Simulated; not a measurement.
Computed results, one entry a study.

**Al(111) / 4.5 Å / 7 layers Ti(0001) / 4.5 Å / Al(111): current against voltage**

The cell holds 29 atoms: 22 Al and 7 Ti. Its edges and angles: a = 2.862 Å, b = 2.862 Å, c = 84.674 Å, α = 90.0°, β = 90.0°, γ = 120.0°. It derives from Al and Ti. Regions: left lead, 11 atoms (11 Al); right lead, 11 atoms (11 Al); film, 7 atoms (7 Ti). Vacuum lies along c.

| Quantity | Value |
| --- | --- |
| method | plane-wave DFT, PBE, PAW files; density and current solved under bias between two reservoirs (Landauer), atoms on ideal sites |
| program | unnamed code |
| settings of one run | cutoff 420 eV, 8×8×1 k-mesh, Fermi-Dirac occupations, smearing width 0.1 eV, lead face Al(111), film Ti(0001), film layers 7, gap left 4.5 Å, gap right 4.5 Å |
| cost | 2 runs, 11 min in all on 4 threads of Arm Neoverse V1, shared host (the runs of this entry) |
| notes | The program’s warnings: xc potential rough in thin density. On every other k-point the current with the probe differs by up to 2.8 % (at 0.5 V), a sign, though no proof, that the mesh serves. |
| conductance at 0 V, with the probe | 2.4e14 S/m² |
| current density at 0.5 V, with the probe | 1.18e14 A/m² |
| voltage drop at 0.5 V, with the probe | 0.444 V |

With the voltage probe the junction passes 1.2e14 A/m² at 0.5 V and has a conductance of 2.4e14 S/m² at 0 V. With 0.22 G0 per surface cell the junction lies between tunnelling and contact.

[Hosts, paths, dates, database ids (printed as entryN), source tags and the programs' standing remarks are cut or masked in the printed files.]
